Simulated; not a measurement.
# 4-layer H-GeGe-H chair (AA) in a perpendicular field, part 2 of 3

Aim: how the 4-layer H-GeGe-H chair (AA) screens a field along its normal, and what the field does to its bands. A positive field points along +c.

Plane-wave DFT, PBE-D3(BJ), built-in PAW (set soft_1); PAW set soft_1.

So far. Step 2 (Relaxation): The lattice constant a goes from 3.960 to 4.048 Å.

**3. Atoms held, field 0**

A sawtooth potential applies the field, turning back in the middle of the vacuum. With the dipole correction the typed value is the field outside the slab. The induced dipole is small, so the SCF threshold is tight.

The cell differs from the one that the last finished run ended in (c 75.380 → 36.317 Å).

File input.yaml:

```yaml
crystal:
  lattice:
    - [4.0480497143, 0.0, 0.0]
    - [-2.0240248572, 3.5057138884, 0.0]
    - [0.0, 0.0, 36.317308773]
  atoms:
    - { symbol: H, position: [0.6666666667, 0.3333333333, 0.2478157194] }
    - { symbol: Ge, position: [0.6666666667, 0.3333333333, 0.2905116737] }
    - { symbol: Ge, position: [0.3333333333, 0.6666666667, 0.3107510625] }
    - { symbol: H, position: [0.3333333333, 0.6666666667, 0.353341744] }
    - { symbol: H, position: [0.6666666667, 0.3333333333, 0.3810782773] }
    - { symbol: Ge, position: [0.6666666667, 0.3333333333, 0.4236761789] }
    - { symbol: Ge, position: [0.3333333333, 0.6666666667, 0.4437658052] }
    - { symbol: H, position: [0.3333333333, 0.6666666667, 0.4863599943] }
    - { symbol: H, position: [0.6666666667, 0.3333333333, 0.5136400057] }
    - { symbol: Ge, position: [0.6666666667, 0.3333333333, 0.5562341948] }
    - { symbol: Ge, position: [0.3333333333, 0.6666666667, 0.5763238211] }
    - { symbol: H, position: [0.3333333333, 0.6666666667, 0.6189217227] }
    - { symbol: H, position: [0.6666666667, 0.3333333333, 0.646658256] }
    - { symbol: Ge, position: [0.6666666667, 0.3333333333, 0.6892489375] }
    - { symbol: Ge, position: [0.3333333333, 0.6666666667, 0.7094883263] }
    - { symbol: H, position: [0.3333333333, 0.6666666667, 0.7521842806] }
kpoints:
  mp_grid: { grid: [12, 12, 1] }
  band_path:
    path: [[0, 0, 0], [0.5, 0, 0], [0.33333333, 0.33333333, 0], [0, 0, 0]]
    npoints: 16
hamiltonian:
  xc: pbe
  dispersion: d3bj
  pseudopotentials: { kind: paw, paw: { folder: soft_1 } }
scf:
  occupations: { method: fermi_dirac, width: 0.02585 }
  convergence: { dr2_threshold: 1.0e-10 }
efield:
  axis: 3
  dipole_correction: true
  ramp_position: 0.97
  ramp_width: 0.06
  amplitude: 0
output:
  dos: { projected: true, e_range: [-6, 5] }
  write_potential: true
  write_density: true
  volumetric_format: npy
  elf: true
```

Command:

```
$ dft run input.yaml --threads 4 --pin off --max-ram 8192MiB --backend cpu --events-out ev --progress --plain --runs-dir out
```

Numbers of over 12 decimals in the logs are rounded to 6 here.

What it wrote:

```text
[...]
Crystal: 16 atoms, lattice volume = 515.390 Å³
Basis set: ecut = 420 eV, 10081 PW (Γ)
Bands: 76, of which v1, the nominal top of the filled ones, is band 60 counted from 1 (59 counted from 0)
Symmetry: 6 space group operations
k-points: 19 of 144 (time reversal used)
[...]
SCF iter   1: F=—  HF=-34488.871882 eV  |F-HF|=—  |Δ(HF+E_count)|=         —  Δρ=4.05e-2  dr2=6.84e0  ethr=3.10e-3  p=0.000 e·Å  D=1.34e-13 V/Å  ΔV_dip=-0.00 eV  dr2_dipole=2.30e-8  V_vac-E_F(+/−)=6.15/6.15 eV  ⟨swp⟩=6.8  Hψ=5789  notcnv=0  defer=4
efield: sawtooth ramp at fractional position 0.9700 (set: `efield.ramp_position`, or a place that a band, a saddle search or an elastic batch's reference lends), width 0.0600; the density the first Hamiltonian is built on has a dipole p = 0.000 e·Å; the dipole correction subtracts the counter field D = 1.34e-13 V/Å, which shifts the + side's vacuum level by -0.00 eV against the − side's; the planar-averaged density in the ramp window peaks in size at 2.2e-6 e/Å³
[...]
SCF iter   2: F=—  HF=-34487.427708 eV  |F-HF|=—  |Δ(HF+E_count)|=    1.44e0  Δρ=1.83e-2  dr2=1.47e0  ethr=3.10e-3  p=0.000 e·Å  D=4.52e-5 V/Å  ΔV_dip=-0.00 eV  dr2_dipole=1.35e-7  V_vac-E_F(+/−)=5.32/5.32 eV  ⟨swp⟩=2.3  Hψ=2013  notcnv=0  defer=205
[...]
SCF iter  13: F=-34487.110609 eV  HF=-34487.110609 eV  |F-HF|=1.24e-10  |Δ(HF+E_count)|=  5.09e-11  Δρ=6.00e-8  dr2=1.41e-11  ethr=1.00e-12  p=0.000 e·Å  D=1.87e-8 V/Å  ΔV_dip=-0.00 eV  dr2_dipole=9.39e-15  V_vac-E_F(+/−)=4.44/4.44 eV  ⟨swp⟩=12.1  Hψ=5613  notcnv=0
SCF 1 converged in 13 iterations: F = -34487.110609 eV  dr2 = 1.41e-11
[...]
NSCF: frozen V_eff on 49 k-points
efield: sawtooth ramp at fractional position 0.9700 (kept from the solve that this one continues, or follows in the run), width 0.0600; the density the first Hamiltonian is built on has a dipole p = 0.000 e·Å; the dipole correction subtracts the counter field D = 1.87e-8 V/Å, which shifts the + side's vacuum level by -0.00 eV against the − side's; the planar-averaged density in the ramp window peaks in size at 3.2e-6 e/Å³
[...]
SCF converged after 13 iterations
Free energy (F): -34487.110609 eV
[...]
Internal energy: -34487.110609 eV  (E = F + TS)
E sigma→0 (E₀):  -34487.110609 eV
Fermi energy:    0.325047 eV
Dipole field:    D = -0.000000 V/Å  (p = -0.000000 e·Å, saw-weighted, corrected)
Work function:   Φ+ = 4.4419 eV   Φ− = 4.4418 eV
Levels:          The Fermi level and band energies are counted from a zero that moves with the ramp; work functions are not
[...]
--- Band table (eV; the first three rows and the last of 19) ---
  k-point 0: bands = [... 56 lower, -0.1469, -0.1469, -0.1283, -0.1283, 0.7476, 0.9494, 1.1196, 1.1299, ... 12 higher]
  k-point 1: bands = [... 56 lower, -0.3805, -0.3416, -0.3034, -0.2838, 1.6443, 1.7389, 1.7916, 1.8284, ... 12 higher]
  k-point 2: bands = [... 56 lower, -0.7441, -0.7032, -0.6630, -0.6416, 2.1779, 2.2361, 2.3213, 2.4205, ... 12 higher]
  k-point 18: bands = [... 56 lower, -3.0841, -3.0841, -2.7945, -2.7945, 3.3619, 3.5073, 3.5073, 3.7803, ... 12 higher]
```

Run time: 25 s. Hardware: 4 threads of Intel Xeon Platinum 8488C (Sapphire Rapids), shared host; peak memory 2 GiB; 99 s of CPU time.

The column dr2 measures how far the density is from self-consistency, as an energy; F and HF (Harris–Foulkes) agree once it is small.

This step gave:

```
dipole along the normal            : -1.78e-7 e·Å
gap along the path                 : 0.8759 eV
smallest direct gap along the path : 0.8759 eV
ionisation energy, upper face      : 4.895 eV
electron affinity, upper face      : 4.019 eV
gap, the smaller of path and mesh  : 0.8759 eV
```

Running mean over a fixed 2.5 Å (it still follows the layers) of the planar mean; the ramp of the sawtooth is left out. The electron's electrostatic potential energy less the Fermi level by z:

z (Å), electron's electrostatic potential energy less the Fermi level (eV) and a bar from the least value:
```
        4       4.44 ##############################
        5       4.44 ##############################
        6       4.44 ##############################
        7       4.40 ##############################
        8       3.86 ############################
        9       2.05 #####################
       10      -2.15 ######
       11      -3.94 
       12      -1.55 #########
       13       1.85 #####################
       14       1.02 ##################
       15      -2.73 ####
       16      -3.81 
       17      -0.85 ###########
       18       2.10 ######################
       19       0.40 ################
       20      -3.21 ###
       21      -3.49 ##
       22      -0.08 ##############
       23       2.23 ######################
       24      -0.22 #############
       25      -3.54 #
       26      -3.10 ###
       27       0.85 #################
       28       3.58 ###########################
       29       4.34 ##############################
       30       4.44 ##############################
       31       4.44 ##############################
       32       4.44 ##############################
```

The density of states has structure finer than the step of the table below, so its rows give means over 0.2 eV, whole bins alone (the curve runs from -6 to 2.41 eV). Peaks (eV: height): -4.40: 7.78, -3.99: 8.87, -3.82: 10.7, -3.63: 18.1, -3.52: 15.9, -3.16: 21.1, -3.11: 16.7.

The density of states by energy, zero at the Fermi level of the run, which the smearing sets inside the gap; means over each step:

| energy (eV) | density of states (states/eV a cell) |
| --- | --- |
| -4.8 | 0 |
| -4.6 | 2.61 |
| -4.4 | 5.20 |
| -4.2 | 4.87 |
| -4.0 | 5.44 |
| -3.8 | 6.46 |
| -3.6 | 12.2 |
| -3.4 | 9.98 |
| -3.2 | 14.1 |
| -3.0 | 11.1 |
| -2.8 | 7.84 |
| -2.6 | 6.41 |
| -2.4 | 5.55 |
| -2.2 | 6.39 |
| -2.0 | 5.93 |
| -1.8 | 4.07 |
| -1.6 | 3.20 |
| -1.4 | 2.75 |
| -1.2 | 2.25 |
| -1.0 | 1.92 |
| -0.8 | 1.56 |
| -0.6 | 1.10 |
| -0.4 | 0.0478 |
| -0.2 | 0 |
| 0.0 | 0 |
| 0.2 | 0 |
| 0.4 | 0.00163 |
| 0.6 | 0.0203 |
| 0.8 | 0.0721 |
| 1.0 | 0.181 |
| 1.2 | 0.318 |
| 1.4 | 1.38 |
| 1.6 | 3.21 |
| 1.8 | 4.57 |
| 2.0 | 5.27 |
| 2.2 | 4.83 |

Projected DOS per atom over height of the atomic layer and energy from the Fermi level. Layers: H Ge Ge H H Ge Ge H H Ge Ge H H Ge Ge H from below.

Ten even steps from '_' (0.00 states/eV) to '@' (1.12 states/eV), each cell a mean:
```
__====____====____====____====__
__++++____====____====____++++__
__::::____::::____::::____::::__
________________________________
________________________________
________________________________
________________________________
________________________________
__....____....____....____....__
__::::____::::____::::____::::__
__----____----____----____----__
__++++____++++____++++____++++__
__++++__..****....****..__++++__
..++++::::****::::****::::++++..
**@@%%++==####====####==++%%@@**
==%%##----%%%%----%%%%----##%%==
..++++....--==::::==--....++++..
__--==..::====____====::..==--__
__________::::____::::__________
________________________________
________________________________
________________________________
```
Columns: height of the atomic layer (Å) from 9 to 27.3 (not evenly spaced); rows upwards: energy from the Fermi level (eV) from -5.96 to 2.41.

Electronic bands along the path, in eV, zero at the Fermi level of the run, which the smearing sets inside the gap:

| point | band 57 | band 58 | band 59 | band 60 | band 61 | band 62 | band 63 | band 64 |
| --- | --- | --- | --- | --- | --- | --- | --- | --- |
| Γ | -0.47 | -0.47 | -0.45 | -0.45 | 0.42 | 0.62 | 0.79 | 0.80 |
| halfway | -1.46 | -1.42 | -1.38 | -1.36 | 1.63 | 1.75 | 1.91 | 2.03 |
| M | -2.07 | -2.03 | -1.98 | -1.96 | 1.33 | 1.35 | 1.45 | 1.51 |
| halfway | -2.95 | -2.94 | -2.90 | -2.84 | 2.69 | 2.80 | 3.02 | 3.13 |
| K | -3.41 | -3.41 | -3.12 | -3.12 | 3.04 | 3.18 | 3.18 | 3.46 |
| halfway | -2.15 | -2.08 | -2.01 | -1.99 | 3.09 | 3.11 | 3.19 | 3.20 |
| Γ | -0.47 | -0.47 | -0.45 | -0.45 | 0.42 | 0.62 | 0.79 | 0.80 |

Electrostatic potential energy in the ca plane at fractional y = 0.333, with atoms of H and Ge within 0.2 Å of it. With pseudopotentials it is smooth inside the atoms' cores, unlike the true potential.

Values in eV, 6 rows by 16 columns, each cell a mean:
```
  5   5   5   5   5   5   4   3  -8  -7   3   4   2 -10  -4   3
  5   5   5   5   5   5   3 -13 -18 -17   2   0 -14 -19 -14   3
  5   5   5   5   5   5   3  -7 -17 -16   2   1  -8 -19 -12   3
  5   5   5   5   5   5   5   3  -3  -3   3   4   3  -5  -2   3
  5   5   5   5   5   5   5   4   3  -1   2   4   4   2  -1   3
  5   5   5   5   5   5   5   4   2  -1   2   4   4   1  -1   3
```
Columns run along c (16.0 Å, from fractional 0.05 to 0.49 of the cell; values clipped at the 3rd and 97th percentile), rows up along a (4.0 Å). Atoms in or near the plane, at fractional coordinates: H at (0.25, 0.67), Ge at (0.29, 0.67), H at (0.38, 0.67), Ge at (0.42, 0.67).

Valence density in the ca plane at fractional y = 0.333, with atoms of H and Ge within 0.2 Å of it. It is the smooth field of the valence electrons, not physical close to the nuclei.

Values in e/Å³, 6 rows by 16 columns, each cell a mean:
```
 0  0  0  0  0  0  0  0  0  0  0  0  0  1  0  0
 0  0  0  0  0  0  0  1  9  7  0  0  1 14  3  0
 0  0  0  0  0  0  0  1  5  4  0  0  1  7  1  0
 0  0  0  0  0  0  0  0  0  0  0  0  0  0  0  0
 0  0  0  0  0  0  0  0  0  0  0  0  0  0  0  0
 0  0  0  0  0  0  0  0  0  0  0  0  0  0  0  0
```
Columns run along c (16.0 Å, from fractional 0.05 to 0.49 of the cell), rows up along a (4.0 Å). Atoms in or near the plane, at fractional coordinates: H at (0.25, 0.67), Ge at (0.29, 0.67), H at (0.38, 0.67), Ge at (0.42, 0.67).

ELF in the ca plane at fractional y = 0.333, with atoms of H and Ge within 0.2 Å of it. It is the smooth field of the valence electrons, not physical close to the nuclei.

Ten even steps from '0' (0.00 × 1e-1) to '9' (9.99 × 1e-1), each cell a mean:
```
00000000000000013677643456652000144345665310
00000000000000158999985334552002798533455300
00000000000000379999995212443006999621134300
00000000000001479999995141343007999623234300
00000000000000379999995222443005999632244300
00000000000000147999974334552001687533455300
00000000000000002566533456652100133345665310
00000000000000000011011356542110000135654321
00000000000000000000001245432232000024543323
00000000000000000000001245432232000024543323
00000000000000000011111356642110000135664211
```
Columns run along c (16.0 Å, from fractional 0.05 to 0.49 of the cell), rows up along a (4.0 Å). Atoms in or near the plane, at fractional coordinates: H at (0.25, 0.67), Ge at (0.29, 0.67), H at (0.38, 0.67), Ge at (0.42, 0.67).

The gap is 0.88 eV, with the valence edge 4.90 eV and the conduction edge 4.02 eV under the upper vacuum level.

**4. Atoms held, field 0.1 V/Å**

Changes to input.yaml since step 3:

```diff
@@ -37,7 +37,6 @@
   dipole_correction: true
-  ramp_position: 0.97
-  ramp_width: 0.06
-  amplitude: 0
+  ramp_position: 0.9452
+  ramp_width: 0.1096
+  amplitude: 0.1
 output:
-  dos: { projected: true, e_range: [-6, 5] }
   write_potential: true
@@ -45,2 +44 @@
   volumetric_format: npy
-  elf: true
```

What it wrote:

```text
[...]
Crystal: 16 atoms, lattice volume = 515.390 Å³
Basis set: ecut = 420 eV, 10081 PW (Γ)
Bands: 76, of which v1, the nominal top of the filled ones, is band 60 counted from 1 (59 counted from 0)
Symmetry: 6 space group operations
k-points: 19 of 144 (time reversal used)
[...]
k-point 0: bands = [... 56 lower, -0.1218, -0.1218, 0.0244, 0.0244, 0.6872, 0.9353, 1.0816, 1.2407, ... 12 higher]
  k-point 1: bands = [... 56 lower, -0.5022, -0.3974, -0.2789, -0.1322, 1.5478, 1.6945, 1.8035, 1.9553, ... 12 higher]
  k-point 2: bands = [... 56 lower, -0.8637, -0.7581, -0.6395, -0.4920, 2.0768, 2.2157, 2.3480, 2.5128, ... 12 higher]
  k-point 18: bands = [... 56 lower, -3.1045, -3.0700, -2.7824, -2.7277, 3.3373, 3.4794, 3.4952, 3.7834, ... 12 higher]
[key lines of the parts left out:]
SCF converged after 14 iterations
Free energy (F): -34487.116390 eV
Fermi energy:    0.364890 eV
Dipole field:    D = 0.040592 V/Å  (p = 0.115614 e·Å, saw-weighted, corrected)
```

The job ended after 26 s (4 threads; peak memory 1.8 GiB; 1.7 min of CPU time).

The dipole is 0.116 e·Å, and the gap 0.663 eV.

**5. Atoms held, field -0.1 V/Å**

Changes to input.yaml since step 4:

```diff
@@ -39,3 +39,3 @@
   ramp_width: 0.1096
-  amplitude: 0.1
+  amplitude: -0.1
 output:
```

What it wrote:

```text
[...]
Crystal: 16 atoms, lattice volume = 515.390 Å³
Basis set: ecut = 420 eV, 10081 PW (Γ)
Bands: 76, of which v1, the nominal top of the filled ones, is band 60 counted from 1 (59 counted from 0)
Symmetry: 6 space group operations
k-points: 19 of 144 (time reversal used)
[...]
k-point 0: bands = [... 56 lower, -0.1218, -0.1218, 0.0244, 0.0244, 0.6872, 0.9353, 1.0816, 1.2407, ... 12 higher]
  k-point 1: bands = [... 56 lower, -0.5022, -0.3974, -0.2789, -0.1322, 1.5478, 1.6945, 1.8035, 1.9553, ... 12 higher]
  k-point 2: bands = [... 56 lower, -0.8637, -0.7581, -0.6395, -0.4920, 2.0768, 2.2157, 2.3480, 2.5128, ... 12 higher]
  k-point 18: bands = [... 56 lower, -3.1045, -3.0700, -2.7824, -2.7277, 3.3373, 3.4794, 3.4952, 3.7834, ... 12 higher]
[key lines of the parts left out:]
SCF converged after 14 iterations
Free energy (F): -34487.116390 eV
Fermi energy:    0.364890 eV
Dipole field:    D = -0.040592 V/Å  (p = -0.115614 e·Å, saw-weighted, corrected)
```

Wall time 26 s (4 threads); peak memory 1.8 GiB.

The dipole is -0.116 e·Å, and the gap 0.663 eV.

**6. Atoms held, field 0.2 V/Å**

Changes to input.yaml since step 5:

```diff
@@ -39,3 +39,3 @@
   ramp_width: 0.1096
-  amplitude: -0.1
+  amplitude: 0.2
 output:
```

What it wrote:

```text
[...]
Crystal: 16 atoms, lattice volume = 515.390 Å³
Basis set: ecut = 420 eV, 10081 PW (Γ)
Bands: 76, of which v1, the nominal top of the filled ones, is band 60 counted from 1 (59 counted from 0)
Symmetry: 6 space group operations
k-points: 19 of 144 (time reversal used)
[...]
k-point 0: bands = [... 56 lower, -0.0653, -0.0653, 0.1986, 0.1986, 0.5559, 0.8835, 1.1132, 1.3871, ... 12 higher]
  k-point 1: bands = [... 56 lower, -0.6215, -0.4577, -0.2225, 0.0418, 1.3847, 1.6299, 1.8588, 2.1214, ... 12 higher]
  k-point 2: bands = [... 56 lower, -1.0374, -0.8185, -0.5833, -0.3183, 1.9139, 2.1608, 2.4006, 2.6699, ... 12 higher]
  k-point 18: bands = [... 56 lower, -3.0478, -3.0375, -2.7081, -2.6072, 3.2703, 3.4163, 3.4451, 3.7869, ... 12 higher]
[key lines of the parts left out:]
SCF converged after 15 iterations
Free energy (F): -34487.133734 eV
Fermi energy:    0.386306 eV
Dipole field:    D = 0.081219 V/Å  (p = 0.231329 e·Å, saw-weighted, corrected)
```

Run time: 27 s. Hardware: 4 threads; peak memory 1.8 GiB.

The dipole is 0.231 e·Å, and the gap 0.357 eV.

[end of part 2 of 3]

[Logs are printed without paths, hosts, clocks, repeated set-up lines and the standing remarks that a program may print on its own settings, such as how far it seeks lower states.]

[Hosts, paths, dates, database ids (printed as entryN), source tags and the programs' standing remarks are cut or masked in the printed files.]

[Maps of the electrostatic potential energy from the program leave out the sawtooth potential of an applied field or a dipole correction, so their vacuum need not be flat; planar profiles and work functions include it.]

[The density of states shown here was stored with 400 of the rows of the run's finer table, so its peaks can read low, often by over a quarter, or be missed, and its means over a window can be off by a tenth or more.]
